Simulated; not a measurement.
# Simulated STM of Pd(310), part 2 of 3

Wanted: filled- and empty-state images of Pd(310).

Plane-wave DFT, PBE, built-in PAW (the session's first sound run).

So far, work function, upper face (eV): step 2 (relaxation) 4.86.

## Step 3: Images and spectra

This step: plane-wave DFT, PBE, built-in PAW; Tersoff-Hamann images.

In the Tersoff-Hamann model the current follows the density of the states between the Fermi level and the bias, at the tip's place. That density is a faint tail, so the mesh is dense, empty bands are added and converged tightly, and narrow windows give the spectrum.

input.yaml

```yaml
crystal:
  lattice:
    - [3.89, 0.0, 0.0]
    - [0.0, 6.15063005, 0.0]
    - [0.0, 0.0, 25.6108820686]
  atoms:
    - { symbol: Pd, position: [0.5, 0.9, 0.3318901699] }
    - { symbol: Pd, position: [0.0, 0.2, 0.3559058599] }
    - { symbol: Pd, position: [0.5, 0.5, 0.3799215499] }
    - { symbol: Pd, position: [0.0, 0.8, 0.4039372399] }
    - { symbol: Pd, position: [0.5, 0.1, 0.4279529299] }
    - { symbol: Pd, position: [0.0, 0.4010474219, 0.4537329418] }
    - { symbol: Pd, position: [0.5, 0.7007038269, 0.4782273544] }
    - { symbol: Pd, position: [0.0, 1.45521e-05, 0.5031301236] }
    - { symbol: Pd, position: [0.5, 0.2969380146, 0.5283608044] }
    - { symbol: Pd, position: [0.0, 0.5944530645, 0.5524986272] }
    - { symbol: Pd, position: [0.5, 0.8942321983, 0.5760999756] }
    - { symbol: Pd, position: [0.0, 0.2033201963, 0.60373235] }
    - { symbol: Pd, position: [0.5, 0.4994720782, 0.6288918892] }
    - { symbol: Pd, position: [0.0, 0.7921980656, 0.649770822] }
    - { symbol: Pd, position: [0.5, 0.0849855511, 0.6715667275] }
kpoints:
  mp_grid: { grid: [16, 10, 1] }
hamiltonian:
  xc: pbe
scf:
  occupations: { method: fermi_dirac, width: 0.05 }
  convergence: { dr2_threshold: 1.0e-09 }
  n_extra_bands: 30
efield:
  axis: 3
  dipole_correction: true
  ramp_position: 0.97
  ramp_width: 0.06
output:
  band_densities:
    - { e_range: [-0.2, 0] }
    - { e_range: [-0.7, 0] }
    - { e_range: [-1.5, 0] }
    - { e_range: [0, 0.2] }
    - { e_range: [0, 0.7] }
    - { e_range: [0, 1.5] }
    - { e_range: [-2.0, -1.8] }
    - { e_range: [-1.8, -1.6] }
    - { e_range: [-1.6, -1.4] }
    - { e_range: [-1.4, -1.2] }
    - { e_range: [-1.2, -1.0] }
    - { e_range: [-1.0, -0.8] }
    - { e_range: [-0.8, -0.6] }
    - { e_range: [-0.6, -0.4] }
    - { e_range: [-0.4, -0.2] }
    - { e_range: [0.2, 0.4] }
    - { e_range: [0.4, 0.6] }
    - { e_range: [0.6, 0.8] }
    - { e_range: [0.8, 1.0] }
    - { e_range: [1.0, 1.2] }
    - { e_range: [1.2, 1.4] }
    - { e_range: [1.4, 1.6] }
    - { e_range: [1.6, 1.8] }
    - { e_range: [1.8, 2.0] }
  band_residual_tolerance: 0.0001
  dos: { projected: true, e_range: [-5, 4] }
  write_potential: true
  write_density: true
  volumetric_format: npy
```

The run is started by

```sh
dft run input.yaml --threads 4 --pin off --max-ram 6144MiB --backend cpu --events-out ev --progress --plain --runs-dir out
```

Numbers of over 12 decimals in the logs are rounded to 6 here.

The program printed:

```text
[...]
Crystal: 15 atoms, lattice volume = 612.765 Å³
Basis set: ecut = 420 eV, 12017 PW (Γ)
Bands: 165, of which v1, the nominal top of the filled ones, is band 135 counted from 1 (134 counted from 0)
Symmetry: 2 space group operations
[...]
k-points: 54 of 160 (time reversal used)
[...]
SCF iter   1: F=—  HF=-104587.978281 eV  |F-HF|=—  |Δ(HF+E_count)|=         —  Δρ=9.91e-3  dr2=3.85e0  ethr=1.77e-3  p=-0.007 e·Å  D=-2.14e-3 V/Å  ΔV_dip=0.05 eV  dr2_dipole=1.21e-4  V_vac-E_F(+/−)=4.67/4.61 eV  ⟨swp⟩=8.2  Hψ=38738  notcnv=0  defer=336
[...]
SCF iter  14: F=-104587.895296 eV  HF=-104587.895296 eV  |F-HF|=3.20e-10  |Δ(HF+E_count)|=   1.27e-9  Δρ=2.67e-7  dr2=8.84e-10  ethr=1.00e-12  p=-0.007 e·Å  D=-1.95e-3 V/Å  ΔV_dip=0.05 eV  dr2_dipole=5.03e-12  V_vac-E_F(+/−)=4.87/4.82 eV  ⟨swp⟩=19.1  Hψ=42832  notcnv=0
SCF 1 converged in 14 iterations: F = -104587.895296 eV  dr2 = 8.84e-10
[...]
WARN: The input density's exchange-correlation potential varies sharply where the density is thin. Do not read a vacuum level from v_tot or v_xc, or from such a field of the output density. On a cell that repeats whose density bears no net charge and no dipole along the vacuum's axis use v_es (v_loc + v_h of the components); under efield.dipole_correction with no amplitude use v_es + v_field, which holds any external [...]
SCF converged after 14 iterations
Free energy (F): -104587.895296 eV
[...]
Internal energy: -104587.606005 eV  (E = F + TS)
E sigma→0 (E₀):  -104587.750651 eV
Entropy (-TS):   -0.289291 eV (-19.286 meV/atom)
Fermi energy:    4.028807 eV
Dipole field:    D = -0.001953 V/Å  (p = -0.006612 e·Å, saw-weighted, corrected)
Work function:   Φ+ = 4.8725 eV   Φ− = 4.8225 eV
[...]
--- Band table (eV; the first three rows and the last of 54) ---
  k-point 0: bands = [... 131 lower, 3.8803, 3.8847, 4.1145, 4.1474, 4.2285, 4.4023, 4.4102, 4.4722, ... 26 higher]
  k-point 1: bands = [... 131 lower, 3.8586, 3.8906, 4.0076, 4.0632, 4.1828, 4.2235, 4.3690, 4.4595, ... 26 higher]
  k-point 2: bands = [... 131 lower, 3.8060, 3.8671, 3.9403, 4.0591, 4.1295, 4.1928, 4.3657, 4.4540, ... 26 higher]
  k-point 53: bands = [... 131 lower, 3.8818, 3.9198, 4.0767, 4.0813, 4.5407, 4.6584, 4.6964, 4.7762, ... 26 higher]
--- Band densities, each state counted as filled ---
  window                                       electrons  max residual (eV)  cut levels
  e_range: [-0.2, 0]                            8.525000             3.1e-6           0
  e_range: [-0.7, 0]                           26.775000             3.1e-6           0
  e_range: [-1.5, 0]                           53.312500             3.1e-6           0
  e_range: [0, 0.2]                             5.075000             3.5e-5           0
  e_range: [0, 0.7]                             8.387500             3.7e-5           0
  e_range: [0, 1.5]                            11.512500             3.7e-5           0
  e_range: [-2, -1.8]                           6.175000             1.6e-6           0
  e_range: [-1.8, -1.6]                         6.050000             1.6e-6           0
  e_range: [-1.6, -1.4]                         5.900000             1.6e-6           0
  e_range: [-1.4, -1.2]                         6.575000             1.8e-6           0
  e_range: [-1.2, -1]                           7.037500             2.0e-6           0
  e_range: [-1, -0.8]                           6.687500             2.1e-6           0
  e_range: [-0.8, -0.6]                         7.025000             2.2e-6           0
  e_range: [-0.6, -0.4]                         6.950000             2.1e-6           0
  e_range: [-0.4, -0.2]                         7.400000             2.3e-6           0
  e_range: [0.2, 0.4]                           1.887500             3.6e-5           0
  e_range: [0.4, 0.6]                           0.712500             3.7e-5           0
  e_range: [0.6, 0.8]                           1.100000             3.3e-5           0
  e_range: [0.8, 1]                             0.675000             2.9e-5           0
  e_range: [1, 1.2]                             1.037500             2.7e-5           0
  e_range: [1.2, 1.4]                           0.625000             2.8e-5           0
  e_range: [1.4, 1.6]                           0.787500             3.3e-5           0
  e_range: [1.6, 1.8]                           0.937500             3.4e-5           0
  e_range: [1.8, 2]                             0.750000             2.8e-5           0
```

Wall time 5.7 min (4 threads of Arm Neoverse V1, shared host); peak memory 4.3 GiB.

In the SCF lines HF is the Harris–Foulkes energy and dr2 the Hartree energy of the density residual, in eV; the loop may stop once dr2 is under the threshold and the program's other checks hold. Hψ counts applications of the Hamiltonian.

This step gave:

| Item | Value |
| --- | --- |
| energy at zero smearing | -104587.7507 eV |
| work function, upper face | 4.873 eV |
| work function, lower face | 4.822 eV |
| dipole along the normal | -0.006612 e·Å |
| decay constant at -0.2 V | 1.242 Å⁻¹ |
| decay constant at -0.7 V | 1.252 Å⁻¹ |
| decay constant at -1.5 V | 1.276 Å⁻¹ |
| decay constant at +0.2 V | 1.213 Å⁻¹ |
| decay constant at +0.7 V | 1.121 Å⁻¹ |
| decay constant at +1.5 V | 1.067 Å⁻¹ |
| step between the vacuum levels | 0.05001 eV |

Tip height over the top atom over a1 and a2. Constant current at the density 1.179e-04 e/Å^3, sample bias +0.7 V.

Ten even steps from '_' (2.53 Å) to '@' (3.30 Å):
```
########%%%%%%%%%%@@@@@@@@@@@@@@@@@@@@%%%%%%%%%%######
############%%%%%%%%%%%%%%%%%%%%%%%%%%%%%%%%##########
**####################%%%%%%%%%%%%####################
********************################******************
++++++++++++++++++++++************++++++++++++++++++++
======================================================
========----------------------------------------======
----------::::::::::::::::::::::::::::::::::::--------
::::::::::....................................::::::::
..............____________________________............
______________________________________________________
______________________________________________________
______________............................____________
____..........::::::::------------::::::::..........__
..::::::::--------====================--------::::::::
--------======++++++++************++++++++======------
======++++++********################********++++++====
++++++******########%%%%%%%%%%%%%%%%########******++++
********######%%%%%%%%@@@@@@@@@@@@%%%%%%%%######******
##########%%%%%%@@@@@@@@@@@@@@@@@@@@@@@@%%%%%%########
########%%%%%%@@@@@@@@@@@@@@@@@@@@@@@@@@@@%%%%%%######
######%%%%%%%%@@@@@@@@@@@@@@@@@@@@@@@@@@@@%%%%%%%%####
######%%%%%%%%%%@@@@@@@@@@@@@@@@@@@@@@@@%%%%%%%%%%####
```
Columns: a1 from 0 to 0.963; rows upwards: a2 from 0 to 0.978.

Tip height over the top atom over a1 and a2. Constant current at the density 4.148e-06 e/Å^3, sample bias +0.7 V.

Values in Å, 12 rows by 16 columns, each cell a mean:
```
4.61 4.61 4.62 4.63 4.64 4.65 4.65 4.66 4.66 4.66 4.65 4.64 4.63 4.62 4.62 4.61
4.56 4.56 4.56 4.57 4.58 4.58 4.59 4.59 4.59 4.59 4.59 4.58 4.58 4.57 4.56 4.56
4.48 4.48 4.48 4.49 4.49 4.49 4.50 4.50 4.50 4.50 4.49 4.49 4.49 4.48 4.48 4.48
4.38 4.38 4.38 4.38 4.39 4.39 4.39 4.39 4.39 4.39 4.39 4.39 4.39 4.38 4.38 4.38
4.29 4.29 4.29 4.29 4.29 4.29 4.30 4.30 4.30 4.30 4.30 4.29 4.29 4.29 4.29 4.29
4.24 4.24 4.25 4.25 4.25 4.26 4.26 4.26 4.26 4.26 4.26 4.26 4.25 4.25 4.25 4.24
4.27 4.27 4.28 4.29 4.29 4.30 4.31 4.31 4.31 4.31 4.31 4.30 4.29 4.28 4.27 4.27
4.36 4.36 4.37 4.38 4.39 4.41 4.42 4.42 4.42 4.42 4.41 4.40 4.39 4.38 4.37 4.36
4.47 4.47 4.48 4.49 4.51 4.52 4.53 4.54 4.54 4.53 4.53 4.51 4.50 4.49 4.47 4.47
4.55 4.56 4.57 4.58 4.60 4.61 4.62 4.63 4.63 4.62 4.62 4.60 4.59 4.58 4.56 4.56
4.61 4.61 4.62 4.64 4.65 4.66 4.67 4.67 4.68 4.67 4.66 4.65 4.64 4.63 4.62 4.61
4.62 4.63 4.64 4.65 4.66 4.67 4.68 4.68 4.68 4.68 4.67 4.66 4.65 4.64 4.63 4.63
```
Columns: a1 from 0 to 0.963; rows upwards: a2 from 0 to 0.978.

Tip height over the top atom over a1 and a2. Constant current at the density 2.681e-05 e/Å^3, sample bias -0.2 V.

Values in Å, 12 rows by 16 columns, each cell a mean:
```
2.99 3.01 3.05 3.10 3.14 3.18 3.21 3.23 3.23 3.23 3.20 3.17 3.13 3.07 3.03 3.00
2.91 2.92 2.94 2.96 2.99 3.01 3.03 3.04 3.04 3.04 3.02 3.00 2.98 2.95 2.93 2.91
2.83 2.83 2.83 2.83 2.82 2.82 2.82 2.81 2.81 2.81 2.82 2.82 2.83 2.83 2.83 2.83
2.75 2.74 2.73 2.70 2.68 2.65 2.63 2.61 2.61 2.62 2.64 2.66 2.69 2.72 2.73 2.74
2.63 2.62 2.60 2.58 2.55 2.53 2.50 2.49 2.49 2.50 2.51 2.54 2.56 2.59 2.61 2.62
2.49 2.49 2.49 2.50 2.50 2.51 2.51 2.52 2.52 2.52 2.51 2.50 2.50 2.50 2.49 2.49
2.47 2.49 2.52 2.57 2.62 2.67 2.70 2.72 2.72 2.71 2.69 2.65 2.60 2.55 2.51 2.48
2.62 2.66 2.72 2.80 2.87 2.93 2.97 2.99 3.00 2.99 2.95 2.90 2.84 2.76 2.69 2.64
2.83 2.86 2.93 3.02 3.09 3.14 3.19 3.21 3.22 3.20 3.17 3.12 3.06 2.98 2.90 2.84
2.97 3.01 3.07 3.15 3.22 3.27 3.32 3.34 3.34 3.33 3.30 3.26 3.20 3.12 3.05 2.99
3.04 3.07 3.13 3.20 3.27 3.32 3.35 3.37 3.38 3.37 3.34 3.30 3.24 3.17 3.11 3.06
3.03 3.06 3.11 3.17 3.23 3.27 3.31 3.32 3.33 3.32 3.29 3.25 3.20 3.14 3.09 3.04
```
Columns: a1 from 0 to 0.963; rows upwards: a2 from 0 to 0.978.

Tip height over the top atom over a1 and a2. Constant current at the density 1.754e-04 e/Å^3, sample bias -1.5 V.

Values in Å, 12 rows by 16 columns, each cell a mean:
```
3.09 3.10 3.12 3.15 3.18 3.21 3.23 3.24 3.25 3.24 3.22 3.20 3.17 3.13 3.11 3.09
3.05 3.05 3.06 3.08 3.10 3.11 3.13 3.14 3.14 3.13 3.12 3.11 3.09 3.07 3.06 3.05
2.98 2.98 2.98 2.98 2.98 2.98 2.98 2.98 2.98 2.98 2.98 2.98 2.98 2.98 2.98 2.98
2.88 2.87 2.87 2.85 2.84 2.83 2.82 2.82 2.81 2.82 2.83 2.84 2.85 2.86 2.87 2.88
2.75 2.74 2.74 2.73 2.72 2.71 2.70 2.69 2.69 2.69 2.70 2.71 2.72 2.73 2.74 2.75
2.61 2.62 2.62 2.63 2.63 2.64 2.65 2.65 2.65 2.65 2.65 2.64 2.63 2.62 2.62 2.62
2.55 2.56 2.59 2.62 2.66 2.69 2.71 2.73 2.73 2.72 2.70 2.68 2.65 2.61 2.58 2.56
2.64 2.66 2.70 2.75 2.80 2.84 2.87 2.89 2.90 2.89 2.86 2.83 2.78 2.73 2.68 2.64
2.80 2.82 2.87 2.92 2.97 3.02 3.05 3.07 3.07 3.06 3.04 3.00 2.95 2.90 2.85 2.81
2.95 2.97 3.01 3.07 3.11 3.15 3.18 3.20 3.21 3.20 3.17 3.14 3.10 3.04 3.00 2.96
3.05 3.07 3.10 3.15 3.19 3.23 3.26 3.27 3.28 3.27 3.25 3.22 3.18 3.13 3.09 3.06
3.09 3.10 3.13 3.17 3.21 3.24 3.27 3.28 3.29 3.28 3.26 3.23 3.19 3.15 3.12 3.10
```
Columns: a1 from 0 to 0.963; rows upwards: a2 from 0 to 0.978.

Density over a1 and a2. Constant height 4.5 Å over the top atom, sample bias +0.2 V.

Ten even steps from '_' (0.27 × 1e-6 e/Å³) to '@' (1.47 × 1e-6 e/Å³):
```
************########%%%%%%%%%%%%%%%%########**********
++++++++++**********################**********++++++++
==========++++++++++++++********++++++++++++++========
----------====================================--------
::::::::::------------------------------------::::::::
::::::::::::::::::::::::::::::::::::::::::::::::::::::
......................................................
______________________________________________________
______________________________________________________
______________________________________________________
______________________________________________________
______________________________________________________
________________........................______________
....................::::::::::::::::..................
::::::::::::::::::--------------------::::::::::::::::
::::------------========================------------::
----==========++++++++************++++++++==========--
====++++++++******####################******++++++++==
++++++******######%%%%%%%%%%%%%%%%%%%%######******++++
********######%%%%%%@@@@@@@@@@@@@@@@%%%%%%######******
******######%%%%%%@@@@@@@@@@@@@@@@@@@@%%%%%%######****
******######%%%%%%@@@@@@@@@@@@@@@@@@@@%%%%%%######****
**********######%%%%%%%%%%@@@@%%%%%%%%%%######********
```
Columns: a1 from 0 to 0.963; rows upwards: a2 from 0 to 0.978.

The local density of states 4 A over the top atom by energy, zero at the Fermi level; values in e/(Å³ eV):

```tsv
energy (eV)	mean over the cell	over Pd (atom 15)
-1.90	1.4e-6	2.0e-6
-1.70	2.0e-6	4.1e-6
-1.50	3.0e-6	3.8e-6
-1.30	4.2e-6	6.2e-6
-1.10	5.4e-6	8.6e-6
-0.90	7.1e-6	1.1e-5
-0.70	1.3e-5	2.5e-5
-0.50	1.4e-5	2.3e-5
-0.30	1.2e-5	2.1e-5
-0.10	1.1e-5	2.4e-5
0.10	1.3e-5	2.7e-5
0.30	9.8e-6	1.7e-5
0.50	2.1e-5	3.3e-5
0.70	3.6e-5	5.3e-5
0.90	2.9e-5	4.4e-5
1.10	4.6e-5	7.5e-5
1.30	2.8e-5	5.1e-5
1.50	4.2e-5	7.2e-5
1.70	4.0e-5	7.1e-5
1.90	2.7e-5	4.0e-5
```

States from -0.7 to 0 eV. The planar mean of the window's density by height over the top atom:

```tsv
height over the top atom (Å)	planar mean of the window's density (e/Å³)
1.50	0.00475
1.75	0.00253
2.00	0.00134
2.25	7.2e-4
2.50	3.8e-4
2.75	2.1e-4
3.00	1.1e-4
3.25	5.9e-5
3.50	3.2e-5
3.75	1.7e-5
4.00	9.1e-6
4.25	4.9e-6
4.50	2.6e-6
4.75	1.4e-6
5.00	7.4e-7
5.25	4.0e-7
5.50	2.1e-7
5.75	1.1e-7
6.00	6.1e-8
6.25	3.3e-8
6.50	1.8e-8
6.75	9.6e-9
```

Projected DOS per atom over height of the atomic layer and energy from the Fermi level. Layers: Pd Pd Pd Pd Pd Pd Pd Pd Pd Pd Pd Pd Pd Pd Pd from below.

Ten even steps from '0' (0.01 states/eV) to '9' (3.32 states/eV), each cell a mean:
```
000000000000000
000000000000000
000000000000000
000000000000000
000000000000000
000000000000000
000000000000000
000000000000000
000000000000000
445455555554444
987767565767778
986654444456679
976545666545789
866454444454667
777555545555767
767567787655667
565645566556566
356655545557564
244554444455442
134786545687442
012466776664211
001123333321000
```
Columns: height of the atomic layer (Å) from 8.5 to 17.2 (not evenly spaced); rows upwards: energy from the Fermi level (eV) from -4.97 to 3.92.

Band density in the cb plane at fractional x = 0.500, with atoms of Pd within 0.2 Å of it.

Ten steps, logarithmic in the rise over the least value, from '0' (0.00 Å⁻³) to '9' (0.37 Å⁻³), each cell a mean:
```
00135799841345531000136999612566421000000000
00246899741012212221158998521233210000000000
00246898630000246653158997410011100000000000
00134566310001478985225665200000000000000000
00012222122102589996211222222110000000000000
00001112466421479985200013565421000000000000
00000024798741256653100025898742000000000000
00000125899862123321111026899852100000000000
00000125789852000124443125899852100000000000
00000013578741000257886314678631000000000000
00000001234321100369997411344311110000000000
00000000001234421269997410011233321000000000
00000000001478763157876310002577642100000000
00001111002589984124442100014799853100000000
00012343213799973101112332126999853100000000
00123677522688852000025765315898642100000000
```
Columns run along c (16.0 Å, from fractional 0.24 to 0.87 of the cell), rows up along b (6.2 Å). Atoms in or near the plane, at fractional coordinates: Pd at (0.33, 0.90), Pd at (0.38, 0.50), Pd at (0.43, 0.10), Pd at (0.48, 0.70), Pd at (0.53, 0.30), Pd at (0.58, 0.89), Pd at (0.63, 0.50), Pd at (0.67, 0.08).

Band density in the cb plane at fractional x = 0.500, with atoms of Pd within 0.2 Å of it.

Ten steps, logarithmic in the rise over the least value, from '0' (0.0 Å⁻³) to '9' (1.4 Å⁻³), each cell a mean:
```
00246899841245421000147887412566532100000000
00247999851011112221147998521123321000000000
00236888741000246653137887410011110000000000
00124565420001368875224654210000000000000000
00012322122101478985211222222111000000000000
00001112356421368875200012465431100000000000
00000124688751246653100024788742100000000000
00000135899862012221110026899853100000000000
00000135789852000123442126899753100000000000
00000123577631000146775213677532100000000000
00000012234321100268887411343211110000000000
00000001111234421268887410011233321000000000
00000000002467752246775210013676642100000000
00011111013689873123442100025898853100000000
00113333212689873101111232126999853100000000
00135677521578752000024665215888752100000000
```
Columns run along c (16.0 Å, from fractional 0.24 to 0.87 of the cell), rows up along b (6.2 Å). Atoms in or near the plane, at fractional coordinates: Pd at (0.33, 0.90), Pd at (0.38, 0.50), Pd at (0.43, 0.10), Pd at (0.48, 0.70), Pd at (0.53, 0.30), Pd at (0.58, 0.89), Pd at (0.63, 0.50), Pd at (0.67, 0.08).

(Continued in part 3 of 3.)

[Logs are printed without paths, hosts, clocks, repeated set-up lines and the standing remarks that a program may print on its own settings, such as how far it seeks lower states.]

[Hosts, paths, dates, database ids (printed as entryN), source tags and the programs' standing remarks are cut or masked in the printed files.]
